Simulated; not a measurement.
# Stack of 1T-CrTe2 under 1T-PtSSe, shifted by two thirds of the diagonal in a perpendicular field, part 2 of 2

What dipole does a perpendicular field induce in the stack of 1T-CrTe2 under 1T-PtSSe, shifted by two thirds of the diagonal? A positive field points along +c.

Plane-wave DFT, PBE-D4, built-in PAW.

So far. Step 7 (Atoms held, field -0.3 V/Å): The dipole is -0.259 e·Å, -0.212 e·Å from its value without field.

## 8. Response, atoms held

This step: plane-wave DFT, PBE-D4, built-in PAW; response to a field along the normal, atoms held.

The dipoles give the slope, and the difference of two potentials shows where the field is screened.

This step gave:

```yaml
equivalent_conductor_thickness_p_eps_0ae: 11.26 Å
distance_between_the_outer_atoms: 9.631 Å
```

The dipole of the cell by applied field:

```
applied field (V/Å)  dipole of the cell (e·Å)
             -0.300                    -0.259
             -0.100                    -0.117
              0.000                   -0.0465
              0.100                    0.0243
              0.500                     0.311
```

The total moment by applied field:

```
applied field (V/Å)  total moment (μB)
             -0.300               2.44
             -0.100               2.44
              0.000               2.44
              0.100               2.44
              0.500               2.44
```

Local field over the applied field, running mean. From the potentials at -0.1 and 0.1 V/Å; running mean over 2.5 Å. The local field over applied field by z:

z (Å), local field over applied field and a bar:
```
      4.5      0.997 ##############################
      5.0      0.990 ##############################
      5.5      0.974 #############################
      6.0      0.935 ############################
      6.5      0.852 ##########################
      7.0      0.712 #####################
      7.5      0.541 ################
      8.0      0.367 ###########
      8.5      0.208 ######
      9.0      0.093 ##
      9.5      0.044 #
     10.0      0.028 
     10.5      0.018 
     11.0      0.021 
     11.5      0.027 
     12.0      0.031 #
     12.5      0.064 ##
     13.0      0.129 ###
     13.5      0.194 #####
     14.0      0.238 #######
     14.5      0.249 #######
     15.0      0.219 ######
     15.5      0.153 ####
     16.0      0.084 ##
     16.5      0.036 #
     17.0      0.014 
     17.5      0.020 
     18.0      0.061 #
     18.5      0.149 ####
     19.0      0.289 ########
     19.5      0.463 ##############
     20.0      0.639 ###################
     20.5      0.794 ########################
     21.0      0.906 ###########################
     21.5      0.962 #############################
     22.0      0.986 ##############################
     22.5      0.995 ##############################
     23.0      0.998 ##############################
     23.5      1.000 ##############################
```

Electrons, planar mean, per unit field. Induced electron density against z:

```
z (Å)  induced electron density (e/Å³ per V/Å)
    5                                   4.4e-5
    6                                   3.2e-4
    7                                  0.00180
    8                                  0.00302
    9                                   5.6e-4
   10                                  -5.5e-4
   11                                   5.5e-4
   12                                  -1.4e-4
   13                                  -8.3e-4
   14                                  -9.4e-4
   15                                  0.00159
   16                                   7.0e-4
   17                                  -2.2e-4
   18                                  -3.6e-5
   19                                 -0.00174
   20                                 -0.00256
   21                                  -4.8e-4
   22                                  -6.1e-5
   23                                  -6.6e-6
```

By hand: between -0.1 and 0.1 V/Å the dipole changes by 0.1416 e·Å, a slope of 0.7078 e·Å²/V. A perfect conductor of thickness t has p = ε₀AEt, so t = 180.95 × 0.7078 / 11.373 = 11.26 Å (e/ε₀ = 180.95 V·Å, A in Å²).

The induced dipole is that of a conductor 11.26 Å thick.

## 9. Field on, atoms free, field 0.1 V/Å

This step: plane-wave DFT, PBE-D4, built-in PAW.

Now the atoms may follow the field. A weak field makes forces of meV/Å to tens of meV/Å, so the force tolerance is set well below the usual one.

Contents of input.yaml:

```yaml
crystal:
  lattice:
    - [3.6238402868, 0.0, 0.0]
    - [-1.8119201434, 3.1383377476, 0.0]
    - [0.0, 0.0, 27.6312921604]
  atoms:
    - { symbol: Te, position: [0.6666666667, 0.3333333333, 0.3257176663], spin: -0.13 }
    - { symbol: Cr, position: [0.0, 0.0, 0.3864275114], spin: 2.6 }
    - { symbol: Te, position: [0.3333333333, 0.6666666667, 0.4466959554], spin: -0.13 }
    - { symbol: Se, position: [0.3333333333, 0.6666666667, 0.5814177225] }
    - { symbol: Pt, position: [0.6666666667, 0.3333333333, 0.6302739722] }
    - { symbol: S, position: [0.0, 0.0, 0.6742823337] }
magnetization:
  spin_polarized: true
kpoints:
  mp_grid: { grid: [12, 12, 1] }
hamiltonian:
  xc: pbe
  dispersion: d4
scf:
  occupations: { method: fermi_dirac, width: 0.02585 }
  convergence: { dr2_threshold: 1.0e-10 }
efield:
  axis: 3
  dipole_correction: true
  ramp_position: 0.9548
  ramp_width: 0.0785
  amplitude: 0.1
relax:
  f_tol: 0.001
  max_steps: 60
output:
  write_potential: true
  write_density: true
  volumetric_format: npy
```

The run is started by

```console
$ dft run input.yaml --threads 4 --pin off --max-ram 12288MiB --backend cpu --events-out ev --progress --plain --runs-dir out
```

The job ended after 55 s (4 threads of Intel Xeon Gold 6455B (Sapphire Rapids), shared host; peak memory 1.1 GiB; 3.5 min of CPU time).

Hardly anything moved in the relaxation; the energy changed by under 0.2 meV an atom.

Numbers from this step:

- energy at zero smearing: -36235.7659 eV
- total moment: 2.380 μB
- site moments: -0.1338, 2.594, -0.1274, -0.001929, -5.11e-4, -0.001790 μB
- dipole along the normal: 0.02475 e·Å

The relaxation took 6 steps and lowered the energy by 1.1e-5 eV; the largest force on the free atoms ends at 6.4e-4 eV/Å.

The dipole is 0.0248 e·Å, 0.0713 e·Å from its value without field.

## 10. Relaxing in the field, field -0.1 V/Å

The opposite sign, again from the field-free geometry; the difference of the two cancels what relaxes without a field.

Changes to input.yaml since step 9:

```diff
@@ -27,3 +27,3 @@
   ramp_width: 0.0785
-  amplitude: 0.1
+  amplitude: -0.1
 relax:
```

Wall time 36 s (4 threads); peak memory 1.1 GiB; 2.3 min of CPU time.

No atom moved by 0.005 Å in the relaxation.

This step gave:

```yaml
energy_at_zero_smearing: -36235.7751 eV
total_moment: 2.382 μB
site_moments: -0.1340, 2.594, -0.1277, -0.001303, 7.45e-5, -0.001004 μB
dipole_along_the_normal: -0.1169 e·Å
```

The relaxation took 3 steps and lowered the energy by 4.5e-6 eV; the largest force on the free atoms ends at 6.1e-4 eV/Å.

The dipole is -0.117 e·Å, -0.0704 e·Å from its value without field.

## 11. Response, atoms relaxed

This step: plane-wave DFT, PBE-D4, built-in PAW; response to a field along the normal, atoms relaxed.

The same analysis on the two relaxed runs holds the ionic part too; their mesh is coarser, so small differences from the held value can come from that.

This step gave:

- equivalent conductor thickness p/(ε₀AE): 11.27 Å

The dipole of the cell by applied field:

```
applied field (V/Å)  dipole of the cell (e·Å)
            -0.1000                    -0.117
             0.1000                    0.0248
```

The total moment stays at 2.38 μB for applied field from -0.1 to 0.1 V/Å.

Local field over the applied field, running mean. From the potentials at -0.1 and 0.1 V/Å; running mean over 2.5 Å. Table of local field over applied field by z:

```
z (Å)  local field over applied field
  4.5                           0.997
  5.0                           0.991
  5.5                           0.975
  6.0                           0.938
  6.5                           0.864
  7.0                           0.728
  7.5                           0.524
  8.0                           0.388
  8.5                           0.216
  9.0                           0.104
  9.5                          0.0204
 10.0                         0.00965
 10.5                         -0.0204
 11.0                         0.00286
 11.5                         0.00857
 12.0                          0.0260
 12.5                          0.0933
 13.0                           0.141
 13.5                           0.193
 14.0                           0.213
 14.5                           0.250
 15.0                           0.209
 15.5                           0.116
 16.0                          0.0694
 16.5                          0.0694
 17.0                          0.0368
 17.5                          0.0456
 18.0                           0.135
 18.5                           0.178
 19.0                           0.273
 19.5                           0.447
 20.0                           0.626
 20.5                           0.759
 21.0                           0.895
 21.5                           0.960
 22.0                           0.986
 22.5                           0.995
 23.0                           0.998
 23.5                           0.999
```

The induced electron density oscillates, so the rows of the table below give means over windows of 1.73 Å about each position, cut where the curve ends. Its maxima inside the range that stand out by 2 % of the span (Å: e/Å³ per V/Å): 7.6: 0.00260, 9.4: 0.0110, 10.9: 0.0201, 12.7: 0.00476, 15.8: 0.0142, 17.0: 0.0105, 18.9: -0.00233. Its minima: 8.6: -0.0108, 10.4: -0.0201, 11.9: -0.00402, 13.5: -0.00135, 16.3: -0.0103, 17.8: -0.00928, 19.4: -0.00570.

Electrons, planar mean, per unit field. Induced electron density against z; means over each step:

```
z (Å)  induced electron density (e/Å³ per V/Å)
 4.89                                   5.6e-5
 6.62                                  0.00113
 8.35                                 -0.00166
10.08                                 -0.00122
11.81                                  0.00362
13.54                                   1.6e-4
15.27                                  0.00459
17.00                                  -2.8e-5
18.73                                 -0.00466
20.46                                 -0.00192
22.19                                  -7.0e-5
```

The induced dipole is that of a conductor 11.27 Å thick.

## 12. The same run with other settings

This step: plane-wave DFT, PBE-D4, built-in PAW.

An input spoilt on purpose, to show how the run answers: it repeats the earlier run at 0.1 V/Å with efield.ramp_position from 0.9548 to 0.488, and scf.max_iter set to 80.

Changes to input.yaml since step 10:

```diff
@@ -15,3 +15,6 @@
 kpoints:
-  mp_grid: { grid: [12, 12, 1] }
+  mp_grid: { grid: [18, 18, 1] }
+  band_path:
+    path: [[0, 0, 0], [0.5, 0, 0], [0.33333333, 0.33333333, 0], [0, 0, 0]]
+    npoints: 16
 hamiltonian:
@@ -22,2 +25,3 @@
   convergence: { dr2_threshold: 1.0e-10 }
+  max_iter: 80
 efield:
@@ -25,8 +29,5 @@
   dipole_correction: true
-  ramp_position: 0.9548
+  ramp_position: 0.488
   ramp_width: 0.0785
-  amplitude: -0.1
-relax:
-  f_tol: 0.001
-  max_steps: 60
+  amplitude: 0.1
 output:
```

It took 45 s on 4 threads; peak memory 1.7 GiB; 2.9 min of CPU time.

```
                     quantity  this run  earlier run  difference
dipole along the normal (e·Å)   -0.7522      0.02432       -0.78
            total moment (μB)     2.333        2.442       -0.11
```

What moves beyond 0.01 in its unit (for the dipole 0.5 % and 5e-5 e·Å): dipole along the normal (-0.777 e·Å) and total moment (-0.109 μB).

With the ramp this near the atoms the program warns of density in it; these numbers are not the system's.

## 13. Varying the input

Another changed input: it repeats the earlier run at 0.1 V/Å with basis.ecutwfc to 36.7 Ry and scf.n_extra_bands to 1.

Changes to input.yaml since step 12:

```diff
@@ -25,3 +25,3 @@
   convergence: { dr2_threshold: 1.0e-10 }
-  max_iter: 80
+  n_extra_bands: 1
 efield:
@@ -29,3 +29,3 @@
   dipole_correction: true
-  ramp_position: 0.488
+  ramp_position: 0.9548
   ramp_width: 0.0785
@@ -36 +36,3 @@
   volumetric_format: npy
+basis:
+  ecutwfc: "36.7 Ry"
```

Run time: 0.06 s. Hardware: 4 threads; peak memory 0.11 GiB.

The input was rejected at the start.

The program's message: “Error: inconsistent input (scf.n_extra_bands): n_bands = 44 cannot host the net starting moment |Σ_I m_I| = 2.3400 μB: with N_el = 86 the majority spin channel must hold (N_el + |M|)/2 = 44.1700 elect …”

## 14. Summary of results

| Item | Value |
| --- | --- |
| gap without field | none |
| work function, upper face | 5.77 eV |
| step between the vacuum levels | 0.740 eV |
| equivalent conductor thickness, atoms held | 11.3 Å |
| equivalent conductor thickness, atoms relaxed | 11.3 Å |

**Reading.** The induced dipole equals that of a perfect conductor 11.26 Å thick, while the outer atoms lie 9.63 Å apart. The two faces differ: the vacuum level above lies 0.74 eV higher than the one below. There is no gap over 0.03 eV, with or without the field. For an open d or f shell that can be the fault of a semilocal functional without a Hubbard term. The magnetic order is the one reached from the typed start; other orders were not compared. Spin-orbit coupling is left out, which matters for the bands of elements this heavy.

[Logs are printed without paths, hosts, clocks, repeated set-up lines and the standing remarks that a program may print on its own settings, such as how far it seeks lower states.]

[Hosts, paths, dates, database ids (printed as entryN), source tags and the programs' standing remarks are cut or masked in the printed files.]

[Maps of the electrostatic potential energy from the program leave out the sawtooth potential of an applied field or a dipole correction, so their vacuum need not be flat; planar profiles and work functions include it.]
